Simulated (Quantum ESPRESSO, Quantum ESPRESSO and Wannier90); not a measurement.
# honeycomb GaSb sheet capped with F on both sides: intrinsic spin Hall effect

Wanted: a Wannier model of honeycomb GaSb sheet capped with F on both sides with spin–orbit coupling and its spin Hall conductivity.

Main program and level: Quantum ESPRESSO and Wannier90; PBE, plane waves, spinors with spin–orbit coupling; Wannier interpolation.

Most raw output is cut from this account.

### Step 1. The starting structure

The cell holds 4 atoms: 1 Ga, 1 Sb and 2 F. Cell: a = 4.620 Å, b = 4.620 Å, c = 17.350 Å, α = 90.0°, β = 90.0°, γ = 120.0°. own sheet built from covalent radii, 13 A of vacuum; start for a relaxation. Vacuum lies along c.

 

### Step 2. Coarse relaxation

The built sheet is only a guess, so atoms and in-plane cell are relaxed first, cheaply: no spin–orbit coupling and a coarse mesh. The height of the cell is held.

relax.in

```
&control
  calculation = 'vc-relax', prefix = 'w', outdir = './tmp', pseudo_dir = './pseudo', forc_conv_thr = 2e-03, etot_conv_thr = 1e-5, nstep = 45
/
&system
  ibrav = 0, nat = 4, ntyp = 3
  ecutwfc = 76
  occupations = 'smearing', smearing = 'fd', degauss = 0.003675
/
&electrons
  conv_thr = 1e-09, mixing_beta = 0.4, electron_maxstep = 100
/
&ions
/
&cell
  cell_dofree = '2Dxy', press_conv_thr = 2.0
/
CELL_PARAMETERS angstrom
 4.6195590000 0.0000000000 0.0000000000
 -2.3097790000 4.0006550000 0.0000000000
 0.0000000000 0.0000000000 17.3500000000
ATOMIC_SPECIES
 Ga 1.0 Ga.upf
 Sb 1.0 Sb.upf
 F 1.0 F.upf
ATOMIC_POSITIONS crystal
 Ga 0.3333333300 0.6666666700 0.5197406300
 Sb 0.6666666700 0.3333333300 0.4851585000
 F 0.3333333300 0.6666666700 0.6229106600
 F 0.6666666700 0.3333333300 0.3721902000
K_POINTS automatic
 4 4 1 0 0 0
```

The run is started by

```bash
$ OMP_NUM_THREADS=1 mpirun -n 4 pw.x -nk 4 -in relax.in > relax.out
```

Run time: 94 s. Hardware: 4 MPI ranks of Arm Neoverse V2, shared host.

Over 8 geometries the lattice constant goes from 4.620 to 4.602 Å and the thickness between the outer atoms from 4.35 to 4.33 Å; the total force ends at 0.022 eV/Å.

### Step 3. Relaxation

A finer mesh and a tighter force limit carry the relaxation on; a new start also renews the basis for the changed cell.

relax.in

```
&control
  calculation = 'vc-relax', prefix = 'w', outdir = './tmp', pseudo_dir = './pseudo', forc_conv_thr = 4e-04, etot_conv_thr = 1e-5, nstep = 45
/
&system
  ibrav = 0, nat = 4, ntyp = 3
  ecutwfc = 76
  occupations = 'smearing', smearing = 'fd', degauss = 0.003675
/
&electrons
  conv_thr = 1e-09, mixing_beta = 0.4, electron_maxstep = 100
/
&ions
/
&cell
  cell_dofree = '2Dxy', press_conv_thr = 0.5
/
CELL_PARAMETERS angstrom
 4.6020556650 0.0000000000 0.0000000000
 -2.3010278325 3.9854971155 0.0000000000
 0.0000000000 0.0000000000 17.3500000000
ATOMIC_SPECIES
 Ga 1.0 Ga.upf
 Sb 1.0 Sb.upf
 F 1.0 F.upf
ATOMIC_POSITIONS crystal
 Ga 0.3333333333 0.6666666667 0.5193021363
 Sb 0.6666666667 0.3333333333 0.4851111518
 F 0.3333333333 0.6666666667 0.6224786766
 F 0.6666666667 0.3333333333 0.3731080253
K_POINTS automatic
 6 6 1 0 0 0
```

Elapsed: 3 min, on 4 MPI ranks.

Over 9 geometries the lattice constant goes from 4.602 to 4.587 Å and the thickness between the outer atoms from 4.33 to 4.34 Å; the total force ends at 0.011 eV/Å.

### Step 4. Self-consistent run

Without spin–orbit coupling the spin Hall conductivity of a non-magnetic crystal vanishes, so the run uses two-component states. It also sets the energy scale for the windows of the Wannier step.

scf.in

```
&control
  calculation = 'scf', prefix = 'w', outdir = './tmp', pseudo_dir = './pseudo'
/
&system
  ibrav = 0, nat = 4, ntyp = 3
  ecutwfc = 71
  occupations = 'smearing', smearing = 'fd', degauss = 0.003675
  nbnd = 55
  noncolin = .true., lspinorb = .true.
/
&electrons
  conv_thr = 1e-09, mixing_beta = 0.4, mixing_mode = 'plain', electron_maxstep = 100
/
CELL_PARAMETERS angstrom
 4.58708329 0.00000000 0.00000000
 -2.29354164 3.97253066 0.00000000
 0.00000000 0.00000000 17.35000000
ATOMIC_SPECIES
 Ga 1.0 Ga.upf
 Sb 1.0 Sb.upf
 F 1.0 F.upf
ATOMIC_POSITIONS crystal
 Ga 0.33333333 0.66666667 0.51983980
 Sb 0.66666667 0.33333333 0.48456548
 F 0.33333333 0.66666667 0.62299558
 F 0.66666667 0.33333333 0.37259913
K_POINTS automatic
 5 5 1 0 0 0
```

The run is started by

```bash
$ OMP_NUM_THREADS=1 mpirun -n 4 pw.x -nk 4 -in scf.in > scf.out
```

Run time: 81 s. Hardware: 4 MPI ranks; 5.4 min of CPU time.

Read from the output:

| Property | Result |
| --- | --- |
| Fermi energy | -3.620 eV |

The run, held to time reversal, converged; its Fermi energy lies at -3.62 eV on this program's zero.

### Step 5. Reference path

A path that lies mostly off the mesh serves as the test of the interpolation.

bands.in

```
&control
  calculation = 'bands', prefix = 'w', outdir = './tmp', pseudo_dir = './pseudo', verbosity = 'low'
/
&system
  ibrav = 0, nat = 4, ntyp = 3
  ecutwfc = 71
  occupations = 'smearing', smearing = 'fd', degauss = 0.003675
  nbnd = 55
  noncolin = .true., lspinorb = .true.
/
&electrons
  conv_thr = 1e-09, mixing_beta = 0.4, mixing_mode = 'plain', electron_maxstep = 100, diago_full_acc = .true.
/
CELL_PARAMETERS angstrom
 4.58708329 0.00000000 0.00000000
 -2.29354164 3.97253066 0.00000000
 0.00000000 0.00000000 17.35000000
ATOMIC_SPECIES
 Ga 1.0 Ga.upf
 Sb 1.0 Sb.upf
 F 1.0 F.upf
ATOMIC_POSITIONS crystal
 Ga 0.33333333 0.66666667 0.51983980
 Sb 0.66666667 0.33333333 0.48456548
 F 0.33333333 0.66666667 0.62299558
 F 0.66666667 0.33333333 0.37259913
K_POINTS crystal_b
4
 0.00000000 0.00000000 0.00000000 10
 0.50000000 -0.00000000 0.00000000 10
 0.33333333 0.33333333 0.00000000 10
 0.00000000 0.00000000 0.00000000 10
```

The run is started by

```bash
$ OMP_NUM_THREADS=1 mpirun -n 4 pw.x -nk 4 -in bands.in > bands.out
```

It took 5.6 min on 4 MPI ranks.

### Step 6. Non-self-consistent run

This interface needs every point of a uniform mesh, without symmetry, and many empty states for the outer window.

nscf.in

```
&control
  calculation = 'nscf', prefix = 'w', outdir = './tmp', pseudo_dir = './pseudo', verbosity = 'low'
/
&system
  ibrav = 0, nat = 4, ntyp = 3
  ecutwfc = 71
  occupations = 'smearing', smearing = 'fd', degauss = 0.003675
  nbnd = 173
  noncolin = .true., lspinorb = .true.
  nosym = .true., noinv = .true.
/
&electrons
  conv_thr = 1e-09, mixing_beta = 0.4, mixing_mode = 'plain', electron_maxstep = 100, diago_full_acc = .true.
/
CELL_PARAMETERS angstrom
 4.58708329 0.00000000 0.00000000
 -2.29354164 3.97253066 0.00000000
 0.00000000 0.00000000 17.35000000
ATOMIC_SPECIES
 Ga 1.0 Ga.upf
 Sb 1.0 Sb.upf
 F 1.0 F.upf
ATOMIC_POSITIONS crystal
 Ga 0.33333333 0.66666667 0.51983980
 Sb 0.66666667 0.33333333 0.48456548
 F 0.33333333 0.66666667 0.62299558
 F 0.66666667 0.33333333 0.37259913
K_POINTS crystal
16
 0.0000000000 0.0000000000 0.0000000000 0.06250000
 0.0000000000 0.2500000000 0.0000000000 0.06250000
 0.0000000000 0.5000000000 0.0000000000 0.06250000
 ... (the rest of the uniform mesh)
```

The run is started by

```bash
$ OMP_NUM_THREADS=1 mpirun -n 4 pw.x -nk 4 -in nscf.in > nscf.out
```

Wall time 5.5 min (4 MPI ranks).

The run ended with an error.

### Step 7. What came out

```
Hall conductivities : none obtained
```

In words: No Hall value is taken from this chain: it ended before the sums over the zone.

[Logs and program files are shortened in this print: banners, set-up blocks, solver, clock and traceback lines can be left out without a mark of their own.]

[Logs are printed without paths, hosts, clocks, repeated set-up lines and the standing remarks that a program may print on its own settings, such as how far it seeks lower states.]

[Hosts, paths, dates, database ids (printed as entryN), source tags and the programs' standing remarks are cut or masked in the printed files.]

[Where a cell is said to come from a database of computed structures, the database is the Materials Project.]

[Lattice constants of own cells that a recipe calls measured were typed without a cited source.]

[This study's Quantum ESPRESSO runs used version 7.5.]
